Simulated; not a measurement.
**Gap series from Ir(100) / 4.0 Å vacuum / Ir(100)**

Wanted: the decay constant and apparent barrier from a series of gaps about Ir(100) / 4.0 Å vacuum / Ir(100).

Calculated with an electronic-structure code; plane-wave DFT, PBE, PAW files; density and current solved under bias between two reservoirs (Landauer), atoms on ideal sites; PAW set soft_1.

## 1. Starting point

The cell holds 26 atoms: 26 Ir. Cell: a = 2.715 Å, b = 2.715 Å, c = 64.073 Å, α = 90.0°, β = 90.0°, γ = 90.0°. It derives from Ir. Regions: left lead, 13 atoms (13 Ir); right lead, 13 atoms (13 Ir). Vacuum lies along c.

## 2. The sweep at 4.0 Å

The density is solved on a 7×7 mesh with one point along the slab's normal, since vacuum closes the cell; the transmission takes a finer 16×16 mesh, because tunnelling weighs small parts of the zone. The current is taken at 300 K, and the energy step of 0.036 eV resolves that Fermi function; the density is filled with the wider smearing of 0.1 eV, which the coarser mesh needs. The outer part of each lead acts as a reservoir.

Input file input.yaml:

```yaml
crystal:
  lattice:
    - [2.7148657757, 0.0, 0.0]
    - [0.0, 2.7148657757, 0.0]
    - [0.0, 0.0, 64.0728]
  atoms:
    - { symbol: Ir, position: [0.0, 0.0, 0.1092507273] }
    - { symbol: Ir, position: [0.5, 0.5, 0.1392119589] }
    - { symbol: Ir, position: [0.0, 0.0, 0.1691731905] }
    - { symbol: Ir, position: [0.5, 0.5, 0.1991344221] }
    - { symbol: Ir, position: [0.0, 0.0, 0.2290956537] }
    - { symbol: Ir, position: [0.5, 0.5, 0.2590568853] }
    - { symbol: Ir, position: [0.0, 0.0, 0.2890181169] }
    - { symbol: Ir, position: [0.5, 0.5, 0.3189793485] }
    - { symbol: Ir, position: [0.0, 0.0, 0.3489405801] }
    - { symbol: Ir, position: [0.5, 0.5, 0.3789018117] }
    - { symbol: Ir, position: [0.0, 0.0, 0.4088630433] }
    - { symbol: Ir, position: [0.5, 0.5, 0.4388242749] }
    - { symbol: Ir, position: [0.0, 0.0, 0.4687855065] }
    - { symbol: Ir, position: [0.0, 0.0, 0.5312144935] }
    - { symbol: Ir, position: [0.5, 0.5, 0.5611757251] }
    - { symbol: Ir, position: [0.0, 0.0, 0.5911369567] }
    - { symbol: Ir, position: [0.5, 0.5, 0.6210981883] }
    - { symbol: Ir, position: [0.0, 0.0, 0.6510594199] }
    - { symbol: Ir, position: [0.5, 0.5, 0.6810206515] }
    - { symbol: Ir, position: [0.0, 0.0, 0.7109818831] }
    - { symbol: Ir, position: [0.5, 0.5, 0.7409431147] }
    - { symbol: Ir, position: [0.0, 0.0, 0.7709043463] }
    - { symbol: Ir, position: [0.5, 0.5, 0.8008655779] }
    - { symbol: Ir, position: [0.0, 0.0, 0.8308268095] }
    - { symbol: Ir, position: [0.5, 0.5, 0.8607880411] }
    - { symbol: Ir, position: [0.0, 0.0, 0.8907492727] }
kpoints:
  mp_grid: { grid: [7, 7, 1] }
hamiltonian:
  xc: pbe
  pseudopotentials: { kind: paw, paw: { folder: soft_1 } }
scf:
  occupations: { method: fermi_dirac, width: 0.1 }
  max_iter: 80
output:
  current_voltage:
    leads: [[5, 7], [18, 20]]
    bias: [0.4, 0.8]
    kmesh: [16, 16]
    de: 0.036
    electrode_ends: [12, 13]
  write_potential: true
  write_density: true
  volumetric_format: npy
  elf: true
```

Command:

```sh
> dft run input.yaml --threads 4 --pin off --max-ram 15360MiB --backend cpu --events-out ev --progress --plain --runs-dir out
```

Numbers of over 12 decimals in the logs are rounded to 6 here.

Output:

```text
Engine: dft, aarch64-unknown-linux-gnu
Pseudopotentials: kind: paw
Pseudopotential: Ir, paw, valence charge 17, recommended cutoff 420 eV (normal), soft_1/Ir.paw
Functional definition: PBE
  parameter kappa = 0.804
  parameter beta = 0.066725
  exchange = pbe_x(kappa = kappa, mu = beta*pi^2/3)
  correlation = pbe_c(beta = beta)
Crystal: 26 atoms, lattice volume = 472.248 Å³
Basis set: ecut = 420 eV, 9395 PW (Γ)
Bands: 266, of which v1, the nominal top of the filled ones, is band 221 counted from 1 (220 counted from 0)
Symmetry: 16 space group operations
Space group: P4/mmm (ITA 123), of the structure as read, at distance tolerance 7.8e-5 Å
k-points: 10 of 49
Non-local potential: Ir, projectors of the file, l = 0: 3, l = 1: 2, l = 2: 2, l = 3: 1
PAW form: soft (Blöchl's): semilocal exchange-correlation on the pseudo side does not see the compensation charge
PAW one-centre angular grid: Ir, 590 points (default); XC on 64 Gauss nodes
Initial density: superposition of atomic densities (neutral atoms: chi_scale 0, normalization atom)
Initial wavefunctions: pseudopotential atomic-orbital guess
Functional: x = pbe(κ = 0.804, μ = 0.219515), c = pbe(β = 0.066725)
iter 1 solved again at ethr=2.75e-3 eV; its pass at ethr=3.10e-3 eV (dr2=1.22e1 eV) is discarded
SCF iter   1: F=—  HF=-310355.736569 eV  |F-HF|=—  |Δ(HF+E_count)|=         —  Δρ=4.41e-2  dr2=1.22e1  ethr=2.75e-3  ⟨swp⟩=2.8  Hψ=13533  notcnv=0
preconditioner: auto → LDOS  [metal: Δε(μ)=0.023 eV  Ē_g=6.865 eV  σ=0.100 eV  W_gap=0.06  n_scr=170 (ndim 8)  ℏωp=26.1 eV  f_vac=0.185  D(μ)=20.64/eV (n_scr^D=188)  β→1.0]
SCF iter   2: F=—  HF=-310355.751915 eV  |F-HF|=—  |Δ(HF+E_count)|=   1.53e-2  Δρ=3.42e-2  dr2=7.77e0  ethr=2.75e-3  ⟨swp⟩=3.0  Hψ=7289  notcnv=0  defer=39
SCF iter   3: F=—  HF=-310353.441415 eV  |F-HF|=—  |Δ(HF+E_count)|=    2.31e0  Δρ=4.99e-3  dr2=3.63e-1  ethr=1.76e-3  ⟨swp⟩=3.1  Hψ=5315  notcnv=0  defer=99
SCF iter   4: F=—  HF=-310353.412965 eV  |F-HF|=—  |Δ(HF+E_count)|=   2.85e-2  Δρ=2.22e-3  dr2=3.39e-2  ethr=8.21e-5  ⟨swp⟩=2.7  Hψ=5096  notcnv=0  defer=98
SCF iter   5: F=—  HF=-310353.404421 eV  |F-HF|=—  |Δ(HF+E_count)|=   8.54e-3  Δρ=5.94e-4  dr2=3.26e-3  ethr=7.67e-6  ⟨swp⟩=3.0  Hψ=4752  notcnv=0  defer=98
SCF iter   6: F=—  HF=-310353.404586 eV  |F-HF|=—  |Δ(HF+E_count)|=   1.65e-4  Δρ=1.63e-4  dr2=2.54e-4  ethr=7.38e-7  ⟨swp⟩=2.1  Hψ=4647  notcnv=0  defer=98
SCF iter   7: F=—  HF=-310353.404613 eV  |F-HF|=—  |Δ(HF+E_count)|=   2.74e-5  Δρ=8.31e-5  dr2=1.18e-4  ethr=5.76e-8  ⟨swp⟩=2.7  Hψ=4747  notcnv=0  defer=98
SCF iter   8: F=—  HF=-310353.404602 eV  |F-HF|=—  |Δ(HF+E_count)|=   1.09e-5  Δρ=3.59e-5  dr2=1.63e-5  ethr=2.66e-8  ⟨swp⟩=2.1  Hψ=3143  notcnv=0  defer=98
SCF iter   9: F=—  HF=-310353.405751 eV  |F-HF|=—  |Δ(HF+E_count)|=   1.15e-3  Δρ=1.63e-5  dr2=1.96e-6  ethr=3.70e-9  ⟨swp⟩=2.5  Hψ=4660  notcnv=0  defer=98
SCF iter  10: F=—  HF=-310353.405750 eV  |F-HF|=—  |Δ(HF+E_count)|=   3.02e-7  Δρ=3.58e-6  dr2=1.36e-7  ethr=4.44e-10  ⟨swp⟩=2.7  Hψ=4377  notcnv=0  defer=98
SCF iter  11: F=-310353.405750 eV  HF=-310353.405750 eV  |F-HF|=7.33e-9  |Δ(HF+E_count)|=   1.21e-8  Δρ=1.27e-6  dr2=1.72e-8  ethr=2.26e-11  ⟨swp⟩=12.1  Hψ=7905  notcnv=0
SCF 1 converged in 11 iterations: F = -310353.405750 eV  dr2 = 1.72e-8
  greatest PAW one-centre occupation: 1.000 electrons in one spin orbital (limit 2), on the Ir atom at site 14 (counted from 0), in its partial waves of l = 0
bias +0 V, iteration  1: dr2 6.37e-2 eV, mean Fermi level 18.8236 eV
bias +0 V, iteration  2: dr2 3.45e-3 eV, mean Fermi level 18.8277 eV
bias +0 V, iteration  3: dr2 3.01e-4 eV, mean Fermi level 18.8264 eV
bias +0 V, iteration  4: dr2 8.61e-6 eV, mean Fermi level 18.8268 eV
bias +0 V, iteration  5: dr2 1.90e-6 eV, mean Fermi level 18.8270 eV
bias +0 V, iteration  6: dr2 5.55e-8 eV, mean Fermi level 18.8271 eV
bias +0.4 V, iteration  1: dr2 2.87e2 eV, mean Fermi level 18.8260 eV
bias +0.4 V, iteration  2: dr2 4.21e1 eV, mean Fermi level 18.8330 eV
bias +0.4 V, iteration  3: dr2 6.09e-1 eV, mean Fermi level 18.8336 eV
bias +0.4 V, iteration  4: dr2 1.09e-2 eV, mean Fermi level 18.8350 eV
bias +0.4 V, iteration  5: dr2 5.05e-4 eV, mean Fermi level 18.8350 eV
bias +0.4 V, iteration  6: dr2 5.83e-5 eV, mean Fermi level 18.8350 eV
bias +0.4 V, iteration  7: dr2 3.46e-6 eV, mean Fermi level 18.8350 eV
bias +0.4 V, iteration  8: dr2 4.89e-7 eV, mean Fermi level 18.8350 eV
bias +0.4 V, iteration  9: dr2 6.26e-8 eV, mean Fermi level 18.8350 eV
bias +0.8 V, iteration  1: dr2 4.96e-1 eV, mean Fermi level 18.8445 eV
bias +0.8 V, iteration  2: dr2 8.13e-2 eV, mean Fermi level 18.8463 eV
bias +0.8 V, iteration  3: dr2 2.23e-3 eV, mean Fermi level 18.8463 eV
bias +0.8 V, iteration  4: dr2 2.21e-4 eV, mean Fermi level 18.8463 eV
bias +0.8 V, iteration  5: dr2 2.26e-5 eV, mean Fermi level 18.8459 eV
bias +0.8 V, iteration  6: dr2 5.51e-6 eV, mean Fermi level 18.8459 eV
bias +0.8 V, iteration  7: dr2 3.87e-7 eV, mean Fermi level 18.8459 eV
bias +0.8 V, iteration  8: dr2 4.20e-8 eV, mean Fermi level 18.8459 eV
transmission: 198 of 1980 steps passed
transmission: 396 of 1980 steps passed
[...]
transmission: 1980 of 1980 steps passed
WARN: The output density's exchange-correlation potential varies sharply where the density is thin. Do not read a vacuum level from v_tot or v_xc, or from such a field of the output density. On a cell that repeats whose density bears no net charge and no dipole along the vacuum's axis use v_es (v_loc + v_h of the components); under efield.dipole_correction with no amplitude use v_es + v_field, which holds any externa [...]
SCF converged after 11 iterations
Free energy (F): -310353.405750 eV
Harris-Foulkes:  -310353.405750 eV  (|F-HF|=7.33e-9)
Internal energy: -310352.665170 eV  (E = F + TS)
E sigma→0 (E₀):  -310353.035460 eV
Entropy (-TS):   -0.740580 eV (-28.484 meV/atom)
Fermi energy:    18.824377 eV
--- Per-component energies (eV) ---
  E_band       = -5168.381730
  E_kinetic    = 14037.571916
  E_local      = -812867.348743  (includes V_loc(G=0)·N_el)
  E_nonlocal   = 4938.625913
  E_hartree    = 401343.839953
  E_xc         = -5984.055204
  E_vxc        = -6670.816656  (∫ρ·V_xc dr)
  E_paw        = -240894.562526  (= ΣΔE_a)
  E_vpaw       = -7294.023054  (= ΣTr[D̂ρ^β])
  E_aug_tail   = 0.009025  (compensation charges beyond the density's cutoff)
  E_ewald      = 329073.254497
  E_smearing   = -0.740580  (= −TS)
  E_closure    = 0.000000  (closes the sum)
  Σ components = -310353.405750   (vs F -310353.405750, Δ=0.00e0)
--- Band table (eV; the first three rows and the last of 10) ---
  k-point 0: bands = [... 217 lower, 18.2728, 18.2729, 18.4643, 18.4643, 18.4707, 18.4707, 18.5135, 18.5135, ... 41 higher]
  k-point 1: bands = [... 217 lower, 17.8950, 17.9336, 17.9785, 17.9814, 18.0639, 18.0642, 18.2102, 18.3910, ... 41 higher]
  k-point 2: bands = [... 217 lower, 18.1936, 18.2286, 18.2754, 18.3016, 18.3496, 18.3530, 18.3960, 18.3998, ... 41 higher]
  k-point 9: bands = [... 217 lower, 19.8234, 19.8315, 19.8315, 19.8385, 19.8385, 19.8526, 19.8527, 19.8852, ... 41 higher]
--- Current–voltage curve ---
  leads      : [5, 7] from 7.00 to 30.04 and [18, 20] from 34.04 to 57.07 Å, reservoirs outside 21.66 and 42.41
  electrodes : end at 30.04 and 34.04 Å
  density    : 295 bands, filled at a thermal energy of 1.000e-1 eV; current at 300 K
  bias (V)   current (A)   every other point   every other energy   edges, levels   drop (V)   electrons moved   misfit (meV)   iterations
        +0      0.0000e0            0.0000e0             0.0000e0        0.0000e0     +0.000            0.00e0           26.7   6
      +0.4     1.3528e-5           1.2850e-5            1.3531e-5       3.6112e-8     +0.306           4.16e-3           36.3   9
      +0.8     2.3794e-5           2.3542e-5            2.3848e-5       6.5067e-8     +0.620           7.55e-3           63.3   8
  At 0 V the conductance is 4.1303e-5 S, 5.6039e14 S/m².
```

Wall time 10 min (4 threads of Arm Neoverse V2, shared host); peak memory 4.3 GiB; 34 min of CPU time.

In the SCF lines HF is the Harris–Foulkes energy and dr2 the Hartree energy of the density residual, in eV; the loop may stop once dr2 is under the threshold and the program's other checks hold. Hψ counts applications of the Hamiltonian.

This step gave:

- free energy: -310353.4058 eV
- energy at zero smearing: -310353.0355 eV
- Fermi energy: 18.82 eV
- conductance at 0 V: 5.60e14 S/m²
- conductance at 0 V per cell: 0.5331 G₀
- current at 0.4 V: 1.35e-5 A
- voltage drop at 0.4 V: 0.3056 V
- current at 0.8 V: 2.38e-5 A
- voltage drop at 0.8 V: 0.6198 V
- cell area: 7.370 Å²
- I/V at the lowest positive bias, per cell: 0.4365 G₀

Cell area 7.370 Å². Current through one cell, I against bias:

```csv
bias (V),"current through one cell, I (μA)"
0.000,0
0.400,13.5
0.800,23.8
```

Curves for up to five of the biases; the window between the two Fermi levels is ±V/2. Transmission per spin, zone mean against energy, zero at the mean Fermi level; read off at these points:

```csv
energy (eV),0 V,0.4 V,0.8 V
-0.684,-,-,0.308
-0.648,-,-,0.301
-0.576,-,-,0.277
-0.540,-,-,0.295
-0.504,-,-,0.324
-0.432,-,0.355,0.358
-0.396,-,0.410,0.349
-0.360,-,0.430,0.328
-0.324,-,0.436,0.349
-0.252,0.505,0.455,0.398
-0.216,0.528,0.439,0.396
-0.180,0.538,0.436,0.395
-0.108,0.510,0.455,0.402
-0.072,0.527,0.456,0.366
-0.036,0.507,0.457,0.357
0.000,0.537,0.459,0.364
0.036,0.530,0.452,0.380
0.072,0.550,0.429,0.406
0.108,0.522,0.400,0.426
0.180,0.524,0.409,0.393
0.216,0.498,0.428,0.389
0.252,0.457,0.431,0.376
0.324,-,0.430,0.390
0.360,-,0.426,0.402
0.396,-,0.412,0.397
0.432,-,0.409,0.398
0.504,-,-,0.338
0.540,-,-,0.330
0.576,-,-,0.342
0.648,-,-,0.320
0.684,-,-,0.300
```

Open channels of the leads at 0 V, zone mean against energy, zero at the Fermi level:

```csv
energy (eV),channels left,channels right
-0.288,1.75,1.75
-0.252,1.84,1.84
-0.216,1.86,1.86
-0.180,1.92,1.92
-0.144,1.98,1.98
-0.108,2.02,2.02
-0.072,2.14,2.14
-0.036,2.09,2.09
0.000,2.09,2.09
0.036,2.14,2.14
0.072,2.12,2.12
0.108,2.06,2.06
0.144,2.03,2.03
0.180,2,2
0.216,2.12,2.12
0.252,2.12,2.12
0.288,2.09,2.09
```

Table of Hartree potential energy less that at 0 V, planar mean by z:

```csv
z (Å),0.4 V (eV),0.8 V (eV)
0.0,0.00578,0.0203
2.5,0.0985,0.207
5.0,0.187,0.384
7.5,0.207,0.419
10.0,0.206,0.417
12.5,0.202,0.410
15.0,0.193,0.394
17.5,0.177,0.365
20.0,0.164,0.335
22.5,0.151,0.300
25.0,0.130,0.265
27.5,0.108,0.212
30.0,0.110,0.208
32.5,-0.0733,-0.176
35.0,-0.140,-0.295
37.5,-0.145,-0.299
40.0,-0.155,-0.314
42.5,-0.152,-0.310
45.0,-0.158,-0.321
47.5,-0.171,-0.344
50.0,-0.179,-0.357
52.5,-0.187,-0.370
55.0,-0.191,-0.379
57.5,-0.191,-0.379
60.0,-0.145,-0.284
62.5,-0.0526,-0.0972
```

Electrostatic potential energy in the ca plane at fractional y = 0.000, with atoms of Ir within 0.2 Å of it. With pseudopotentials it is smooth inside the atoms' cores, unlike the true potential.

Ten even steps from '0' (-55 eV) to '9' (24 eV), each cell a mean:
```
15899986100279999840004899997200269999999999
47999997422589999863237899998522589999999999
78999998766899999987678999999876899999999999
99998999988999889998889998999988999999999999
89999999888899999988889999999888899999999999
58999998644689999875457999998644689999999999
26899996200379999851015899997300379999999999
05899985100269999830004899996100169999999999
```
Columns run along c (16.0 Å, from fractional 0.72 to 0.97 of the cell; values clipped at the 3rd and 97th percentile), rows up along a (2.7 Å). Atoms in or near the plane, at fractional coordinates: Ir at (0.77, 0.00), Ir at (0.83, 0.00), Ir at (0.89, 0.00).

Valence density in the ca plane at fractional y = 0.000, with atoms of Ir within 0.2 Å of it. It is the smooth field of the valence electrons, not physical close to the nuclei.

Ten even steps from '0' (0.0 e/Å³) to '9' (9.5 e/Å³), each cell a mean:
```
61000001588410000027962000001488510000000000
20000000244100000013431000000244200000000000
00000000011000000000100000000011000000000000
00000000000000000000000000000000000000000000
00000000000000000000000000000000000000000000
10000000122100000002210000000122100000000000
41000001476300000025751000000367300000000000
72000001699510000038982000001599610000000000
```
Columns run along c (16.0 Å, from fractional 0.72 to 0.97 of the cell), rows up along a (2.7 Å). Atoms in or near the plane, at fractional coordinates: Ir at (0.77, 0.00), Ir at (0.83, 0.00), Ir at (0.89, 0.00).

ELF in the ca plane at fractional y = 0.000, with atoms of Ir within 0.2 Å of it. It is the smooth field of the valence electrons, not physical close to the nuclei.

Values, 5 rows by 16 columns, each cell a mean:
```
0.42 0.21 0.32 0.54 0.37 0.21 0.36 0.54 0.33 0.20 0.42 0.54 0.29 0.08 0.01 0.00
0.29 0.31 0.29 0.35 0.29 0.31 0.29 0.35 0.29 0.30 0.29 0.38 0.25 0.07 0.01 0.00
0.30 0.34 0.31 0.32 0.30 0.34 0.30 0.32 0.30 0.33 0.27 0.35 0.28 0.07 0.01 0.00
0.32 0.28 0.29 0.44 0.30 0.27 0.30 0.44 0.29 0.26 0.33 0.46 0.25 0.07 0.01 0.00
0.46 0.19 0.34 0.52 0.41 0.18 0.39 0.52 0.35 0.18 0.45 0.53 0.32 0.08 0.01 0.00
```
Columns run along c (16.0 Å, from fractional 0.72 to 0.97 of the cell), rows up along a (2.7 Å). Atoms in or near the plane, at fractional coordinates: Ir at (0.77, 0.00), Ir at (0.83, 0.00), Ir at (0.89, 0.00).

I/V at 0.4 V is 0.4365 G0 per cell.

By hand: at 0.8 V the transmission averages 0.384 per spin between −V/2 and V/2, so I ≈ G0 T V = 7.748×10⁻⁵ S × 0.384 × 0.8 V = 2.4e-5 A, against 2.4e-5 A from the program's sum.

(Continued in part 2 of 2.)

[Logs are printed without paths, hosts, clocks, repeated set-up lines and the standing remarks that a program may print on its own settings, such as how far it seeks lower states.]

[Hosts, paths, dates, database ids (printed as entryN), source tags and the programs' standing remarks are cut or masked in the printed files.]
